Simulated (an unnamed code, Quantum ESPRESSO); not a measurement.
# Work-function anisotropy of Ta, part 5 of 7

Which face of Ta holds its electrons most tightly, and does packing explain the order?

Quantum ESPRESSO 7.5; plane-wave DFT, PBE, GBRV ultrasoft pseudopotentials; geometry and cross-check by the unnamed code with PAW datasets.

So far. Step 6 (Electrostatic potential of (110)): On (110) the work function under LDA lies +0.23 eV from PBE's. Step 7 (Relaxation with the unnamed code of (100)): The relaxation lowers the energy by 64 meV an atom. Held were the atoms numbered 3; the forces quoted are those on the free ones.

### 10. Ground state of (100), LDA

Level of this step: plane-wave DFT, LDA, GBRV ultrasoft pseudopotentials (Quantum ESPRESSO 7.5).

Contents of 100.lda.in:

```
&control
  prefix = '100.lda'
  outdir = './out'
  pseudo_dir = './pseudo'
  calculation = 'scf'
  tprnfor = .true.
/
&system
  ibrav = 0
  nat = 5
  ntyp = 1
  ecutwfc = 40
  ecutrho = 200
  occupations = 'smearing'
  smearing = 'mv'
  degauss = 0.02
/
&electrons
  conv_thr = 1e-07
  mixing_beta = 0.4
  electron_maxstep = 120
  mixing_mode = 'local-TF'
/
ATOMIC_SPECIES
  Ta  180.9479  ta_lda_v1.uspp.F.UPF
CELL_PARAMETERS angstrom
  3.31000000000000 0.00000000000000 0.00000000000000
  0.00000000000000 3.31000000000000 0.00000000000000
  0.00000000000000 0.00000000000000 22.62000000000000
ATOMIC_POSITIONS crystal
  Ta  -0.000000000000 0.000000000000 0.361373252217
  Ta  0.500000000000 0.500000000000 0.425149560229
  Ta  0.000000000000 0.000000000000 0.500000000000
  Ta  0.500000000000 0.500000000000 0.574850515298
  Ta  -0.000000000000 0.000000000000 0.638626833090
K_POINTS automatic
  8 8 1 0 0 0
```

On the command line:

```console
OMP_NUM_THREADS=1 mpirun -n 4 pw.x -nk 4 -in 100.lda.in > 100.lda.out
```

Numbers of over 12 decimals in the logs are rounded to 6 here.

The log of the run:

```text
[banner, memory and clock lines left out]
Program PWSCF v.7.5 starts
[...]
Message from routine setup:
[...]
number of electrons       =        65.00
     number of Kohn-Sham states=           40
     kinetic-energy cutoff     =      40.0000  Ry
     charge density cutoff     =     200.0000  Ry
[...]
number of k points=    15  Marzari-Vanderbilt smearing, width (Ry)=  0.0200
[...]
Dense  grid:    79701 G-vectors     FFT dimensions: (  30,  30, 200)
[...]
negative rho (up, down):  4.656E-01 0.000E+00
     Starting wfcs are   65 randomized atomic wfcs
[...]
negative rho (up, down):  4.695E-01 0.000E+00
[...]
estimated scf accuracy    <       3.37074018 Ry
[...]
negative rho (up, down):  4.793E-01 0.000E+00
[...]
estimated scf accuracy    <       1.72203411 Ry
[...]
negative rho (up, down):  4.724E-01 0.000E+00
[...]
estimated scf accuracy    <       0.82357456 Ry
[...]
negative rho (up, down):  4.765E-01 0.000E+00
[...]
estimated scf accuracy    <       2.96749243 Ry
[...]
negative rho (up, down):  4.790E-01 0.000E+00
[...]
estimated scf accuracy    <       2.15870618 Ry
[...]
negative rho (up, down):  4.805E-01 0.000E+00
[...]
estimated scf accuracy    <       0.88365730 Ry
[...]
negative rho (up, down):  4.824E-01 0.000E+00
[...]
estimated scf accuracy    <       0.03592613 Ry
[...]
negative rho (up, down):  4.791E-01 0.000E+00
[...]
estimated scf accuracy    <       0.03498466 Ry
[...]
negative rho (up, down):  4.886E-01 0.000E+00
[...]
estimated scf accuracy    <       0.08208811 Ry
[...]
negative rho (up, down):  4.889E-01 0.000E+00
[...]
estimated scf accuracy    <       0.21241044 Ry
[...]
negative rho (up, down):  4.877E-01 0.000E+00
[...]
estimated scf accuracy    <       0.15832707 Ry
[...]
negative rho (up, down):  4.895E-01 0.000E+00
[...]
estimated scf accuracy    <       0.01268888 Ry
[...]
negative rho (up, down):  4.838E-01 0.000E+00
[...]
estimated scf accuracy    <       0.22959362 Ry
[...]
negative rho (up, down):  4.839E-01 0.000E+00
[...]
estimated scf accuracy    <       0.00853274 Ry
[...]
negative rho (up, down):  4.832E-01 0.000E+00
[...]
estimated scf accuracy    <       0.00280039 Ry
[...]
negative rho (up, down):  4.832E-01 0.000E+00
[...]
estimated scf accuracy    <       0.00059031 Ry
[...]
negative rho (up, down):  4.827E-01 0.000E+00
[...]
estimated scf accuracy    <       0.00031166 Ry
[...]
negative rho (up, down):  4.828E-01 0.000E+00
[...]
estimated scf accuracy    <       0.00000352 Ry
[...]
negative rho (up, down):  4.828E-01 0.000E+00
[...]
estimated scf accuracy    <       0.00000609 Ry
[...]
negative rho (up, down):  4.828E-01 0.000E+00
[...]
estimated scf accuracy    <       0.00000168 Ry
[...]
negative rho (up, down):  4.827E-01 0.000E+00
[...]
estimated scf accuracy    <       0.00000195 Ry
[...]
negative rho (up, down):  4.827E-01 0.000E+00
[...]
estimated scf accuracy    <       0.00000080 Ry
[...]
negative rho (up, down):  4.827E-01 0.000E+00
[...]
estimated scf accuracy    <       0.00000031 Ry
[...]
negative rho (up, down):  4.828E-01 0.000E+00
[...]
the Fermi energy is     4.3101 ev
!    total energy              =    -709.29758034 Ry
     estimated scf accuracy    <       0.00000003 Ry
     smearing contrib. (-TS)   =       0.00201080 Ry
     internal energy E=F+TS    =    -709.29959114 Ry
[...]
one-electron contribution =   -4156.48422448 Ry
     hartree contribution      =    2076.11041333 Ry
     xc contribution           =    -209.87101756 Ry
     ewald contribution        =    1580.94523758 Ry
     convergence has been achieved in  24 iterations
     negative rho (up, down):  4.828E-01 0.000E+00
[...]
Total force =     0.048869     Total SCF correction =     0.000534
[...]
```

Read from the output:

| Quantity | Value |
| --- | --- |
| free energy | -9650.4852 eV |
| Fermi energy | 4.310 eV |

### 11. Electrostatic potential of (100)

Contents of 100.lda.pot.in:

```
&inputpp
  prefix = '100.lda'
  outdir = './out'
  filplot = '100.lda.pot.dat'
  plot_num = 11
/
```

On the command line:

```console
OMP_NUM_THREADS=1 mpirun -n 4 pp.x -in 100.lda.pot.in > 100.lda.pot.out
```

Read from the output:

* work function of the upper face: 4.011 eV
* slope of the potential above: 9.89e-4 eV/Å
* upper vacuum line continued to the top atoms, over the Fermi level: 4.005 eV
* work function of the lower face: 4.011 eV
* slope of the potential below: -6.93e-4 eV/Å
* lower vacuum line continued to the bottom atoms, over the Fermi level: 4.007 eV

On (100) the work function under LDA lies +0.25 eV from PBE's.

### 12. Geometry from the unnamed code of (111)

Level of this step: plane-wave DFT, PBE, unnamed-code PAW (unnamed code).

System of this step: Ta(111), 9 layers. The cell holds 9 atoms: 9 Ta. Its edges and angles: a = 4.681 Å, b = 4.681 Å, c = 23.644 Å, α = 90.0°, β = 90.0°, γ = 60.0°. It derives from Ta. Vacuum lies along c.

Contents of input.yaml:

```yaml
crystal:
  lattice:
    - [4.6810468915, 0.0, 0.0]
    - [2.3405234457, 4.0539055243, 0.0]
    - [0.0, 0.0, 23.6441175641]
  atoms:
    - { symbol: Ta, position: [0.3333333333, 0.3333333333, 0.3383505423] }
    - { symbol: Ta, position: [0.6666666667, 0.6666666667, 0.3787629067] }
    - { symbol: Ta, position: [0.0, 0.0, 0.4191752711] }
    - { symbol: Ta, position: [0.3333333333, 0.3333333333, 0.4595876356] }
    - { symbol: Ta, position: [0.6666666667, 0.6666666667, 0.5] }
    - { symbol: Ta, position: [0.0, 0.0, 0.5404123644] }
    - { symbol: Ta, position: [0.3333333333, 0.3333333333, 0.5808247289] }
    - { symbol: Ta, position: [0.6666666667, 0.6666666667, 0.6212370933] }
    - { symbol: Ta, position: [0.0, 0.0, 0.6616494577] }
kpoints:
  mp_grid: { grid: [6, 6, 1] }
hamiltonian:
  xc: pbe
scf:
  occupations: { method: fermi_dirac, width: 0.1 }
  convergence: { dr2_threshold: 1.0e-08 }
efield:
  axis: 3
  dipole_correction: true
  ramp_position: 0.97
  ramp_width: 0.04
relax:
  f_tol: 0.01
  constraints: [{ sites: [2, 3, 4, 5, 6] }]
output:
  write_potential: true
  write_density: true
  volumetric_format: npy
```

On the command line:

```console
dft run input.yaml --threads 4 --pin off --max-ram 8192MiB --backend cpu --events-out ev --progress --plain --runs-dir out
```

The log of the run:

```text
[...]
Crystal: 9 atoms, lattice volume = 448.683 Å³
Basis set: ecut = 420 eV, 8785 PW (Γ), exchange–correlation on 64×64×320 points (8 copies of the dense FFT grid, shifted against one another)
Bands: 71, of which v1, the nominal top of the filled ones, is band 59 counted from 1 (58 counted from 0)
Symmetry: 6 space group operations
k-points: 7 of 36 (time reversal used)
[...]
SCF iter   1: F=—  HF=-89383.211824 eV  |F-HF|=—  |Δ(HF+E_count)|=         —  Δρ=4.29e-3  dr2=1.77e-1  ethr=1.77e-3  p=-0.001 e·Å  D=-3.82e-4 V/Å  ΔV_dip=0.01 eV  dr2_dipole=3.89e-4  V_vac-E_F(+/−)=3.90/3.89 eV  ⟨swp⟩=10.3  Hψ=2435  notcnv=0
[...]
SCF iter   9: F=-89383.194188 eV  HF=-89383.194188 eV  |F-HF|=3.49e-10  |Δ(HF+E_count)|=   1.75e-8  Δρ=4.28e-7  dr2=1.79e-9  ethr=8.55e-12  p=0.000 e·Å  D=1.30e-6 V/Å  ΔV_dip=-0.00 eV  dr2_dipole=1.46e-11  V_vac-E_F(+/−)=3.50/3.50 eV  ⟨swp⟩=11.0  Hψ=3661  notcnv=0
SCF 1 converged in 9 iterations: F = -89383.194188 eV  dr2 = 1.79e-9
[...]
relax step   1: F+E_penalty+E_count = -89383.19418791 eV  Δ(F+E_penalty+E_count) = +0.000e0 eV  max|allowed force component| = 1.961e0 eV/Å  Δτ_max = 0.0000 Å  (9 SCF iters, accepted)
[...]
SCF iter  10: F=-89383.738675 eV  HF=-89383.738675 eV  |F-HF|=1.18e-9  |Δ(HF+E_count)|=   2.41e-8  Δρ=5.36e-7  dr2=3.59e-9  ethr=8.55e-12  p=0.000 e·Å  D=6.88e-8 V/Å  ΔV_dip=-0.00 eV  dr2_dipole=1.29e-10  V_vac-E_F(+/−)=3.72/3.72 eV  ⟨swp⟩=11.0  Hψ=3607  notcnv=0
SCF 2 converged in 10 iterations: F = -89383.738675 eV  dr2 = 3.59e-9
relax step   2: F+E_penalty+E_count = -89383.73867539 eV  Δ(F+E_penalty+E_count) = -5.445e-1 eV  max|allowed force component| = 5.593e-1 eV/Å  Δτ_max = 0.1965 Å  (10 SCF iters, accepted)
[...]
SCF iter  10: F=-89383.793945 eV  HF=-89383.793945 eV  |F-HF|=1.46e-11  |Δ(HF+E_count)|=   2.10e-8  Δρ=4.40e-7  dr2=2.15e-9  ethr=8.55e-12  p=0.000 e·Å  D=2.60e-6 V/Å  ΔV_dip=-0.00 eV  dr2_dipole=1.15e-10  V_vac-E_F(+/−)=3.74/3.74 eV  ⟨swp⟩=10.9  Hψ=3545  notcnv=0
SCF 3 converged in 10 iterations: F = -89383.793945 eV  dr2 = 2.15e-9
relax step   3: F+E_penalty+E_count = -89383.79394548 eV  Δ(F+E_penalty+E_count) = -5.527e-2 eV  max|allowed force component| = 3.745e-1 eV/Å  Δτ_max = 0.1277 Å  (10 SCF iters, accepted)
[...]
relax step   4: F+E_penalty+E_count = -89383.81729727 eV  Δ(F+E_penalty+E_count) = -2.335e-2 eV  max|allowed force component| = 7.837e-2 eV/Å  Δτ_max = 0.0527 Å  (9 SCF iters, accepted)
[...]
relax step   5: F+E_penalty+E_count = -89383.81788072 eV  Δ(F+E_penalty+E_count) = -5.835e-4 eV  max|allowed force component| = 1.553e-2 eV/Å  Δτ_max = 0.0085 Å  (8 SCF iters, accepted)
SCF iter   1: F=—  HF=-89383.817648 eV  |F-HF|=—  |Δ(HF+E_count)|=         —  Δρ=6.59e-5  dr2=2.92e-5  ethr=5.91e-7  p=0.000 e·Å  D=1.70e-6 V/Å  ΔV_dip=-0.00 eV  dr2_dipole=1.55e-12  V_vac-E_F(+/−)=3.75/3.75 eV  ⟨swp⟩=2.0  Hψ=707  notcnv=0
[...]
SCF iter   6: F=-89383.817902 eV  HF=-89383.817902 eV  |F-HF|=4.66e-10  |Δ(HF+E_count)|=   9.90e-9  Δρ=3.26e-7  dr2=1.93e-9  ethr=8.55e-12  p=0.000 e·Å  D=1.69e-6 V/Å  ΔV_dip=-0.00 eV  dr2_dipole=1.01e-11  V_vac-E_F(+/−)=3.75/3.75 eV  ⟨swp⟩=10.1  Hψ=3484  notcnv=0
SCF 6 converged in 6 iterations: F = -89383.817902 eV  dr2 = 1.93e-9
relax step   6: F+E_penalty+E_count = -89383.81790209 eV  Δ(F+E_penalty+E_count) = -2.137e-5 eV  max|allowed force component| = 2.974e-4 eV/Å  Δτ_max = 0.0012 Å  (6 SCF iters, accepted)
[...]
SCF converged after 6 iterations
Free energy (F): -89383.817902 eV
[...]
Internal energy: -89383.430214 eV  (E = F + TS)
E sigma→0 (E₀):  -89383.624058 eV
Entropy (-TS):   -0.387688 eV (-43.076 meV/atom)
Fermi energy:    4.487475 eV
Dipole field:    D = -0.000001 V/Å  (p = -0.000003 e·Å, saw-weighted, corrected)
Work function:   Φ+ = 3.7466 eV   Φ− = 3.7466 eV
[...]
--- Forces (eV/Å), atoms counted from 1 ---
  atom   1  Ta     0.00000000    -0.00000000    -0.00012410
  atom   2  Ta    -0.00000000     0.00000000     0.00029742
  atom   3  Ta    -0.00000000     0.00000000    -0.93227758
  atom   4  Ta     0.00000000    -0.00000000     0.69236633
  atom   5  Ta    -0.00000000     0.00000000    -0.00000643
  atom   6  Ta    -0.00000000     0.00000000    -0.69238285
  atom   7  Ta     0.00000000    -0.00000000     0.93227865
  atom   8  Ta     0.00000000    -0.00000000    -0.00028670
  atom   9  Ta    -0.00000000     0.00000000     0.00014117
  max |Σ_I F_I| component: 5.91e-6 eV/Å
--- Band table (eV; the first three rows and the last of 7) ---
  k-point 0: bands = [... 55 lower, 3.8122, 3.8122, 4.2795, 4.4640, 4.4640, 4.5883, 4.9705, 4.9705, ... 8 higher]
  k-point 1: bands = [... 55 lower, 4.0421, 4.1545, 4.3708, 4.5062, 4.6566, 4.7465, 4.9658, 5.4197, ... 8 higher]
  k-point 2: bands = [... 55 lower, 4.1175, 4.1669, 4.4090, 4.5077, 4.7410, 5.0549, 5.2008, 5.3656, ... 8 higher]
  k-point 6: bands = [... 55 lower, 4.1403, 4.1403, 4.3158, 4.4672, 4.4672, 4.6224, 4.6224, 4.7160, ... 8 higher]
--- Relaxed structure (6 steps of the walk, 6 accepted, 0 SCFs on fresh bases) ---
  F+E_penalty+E_count = -89383.81790209 eV   max|allowed force component| = 2.974e-4 eV/Å
  atoms:
    - { symbol: Ta, position: [0.333333, 0.333333, 0.349718] }
    - { symbol: Ta, position: [0.666667, 0.666667, 0.383665] }
    - { symbol: Ta, position: [0.0, 0.0, 0.4191752711] }
    - { symbol: Ta, position: [0.333333, 0.333333, 0.4595876356] }
    - { symbol: Ta, position: [0.666667, 0.666667, 0.5] }
    - { symbol: Ta, position: [0.0, 0.0, 0.5404123644] }
    - { symbol: Ta, position: [0.333333, 0.333333, 0.5808247289] }
    - { symbol: Ta, position: [0.666667, 0.666667, 0.616335] }
    - { symbol: Ta, position: [-4.249755131902387e-18, 2.124877565951195e-18, 0.650282] }
```

Run time: 28 s. Hardware: 4 threads; peak memory 0.95 GiB.

Step by step:

| step | energy less that of the first step (eV) | largest force component (eV/Å) |
| --- | --- | --- |
| 1 | 0.0000 | 1.9607 |
| 2 | -0.5445 | 0.5593 |
| 3 | -0.5998 | 0.3745 |
| 4 | -0.6231 | 0.0784 |
| 5 | -0.6237 | 0.0155 |
| 6 | -0.6237 | 0.0003 |

The atoms that moved most (Å):

| atom | dx | dy | dz | length |
| --- | --- | --- | --- | --- |
| Ta9 | 0.000 | 0.000 | -0.269 | 0.269 |
| Ta1 | 0.000 | 0.000 | 0.269 | 0.269 |
| Ta8 | 0.000 | 0.000 | -0.116 | 0.116 |
| Ta2 | 0.000 | 0.000 | 0.116 | 0.116 |

The relaxation lowers the energy by 69 meV an atom. Held were the atoms numbered 3, 4, 5, 6 and 7; the forces quoted are those on the free ones.

Read from the output:

```
free energy                     : -89383.8179 eV
energy at zero smearing         : -89383.6241 eV
smearing term TS                : 0.3877 eV
Fermi energy                    : 4.487 eV
symmetry operations             : 6
work function of the upper face : 3.747 eV
work function of the lower face : 3.747 eV
dipole along the normal         : -2.88e-6 e·Å
```

(Part 5 of 7 ends here.)

[Logs are printed without paths, hosts, clocks, repeated set-up lines and the standing remarks that a program may print on its own settings, such as how far it seeks lower states.]

[Hosts, paths, dates, database ids (printed as entryN), source tags and the programs' standing remarks are cut or masked in the printed files.]

[Maps of the electrostatic potential energy from the unnamed code leave out the sawtooth potential of an applied field or a dipole correction, so their vacuum need not be flat; planar profiles and work functions include it.]
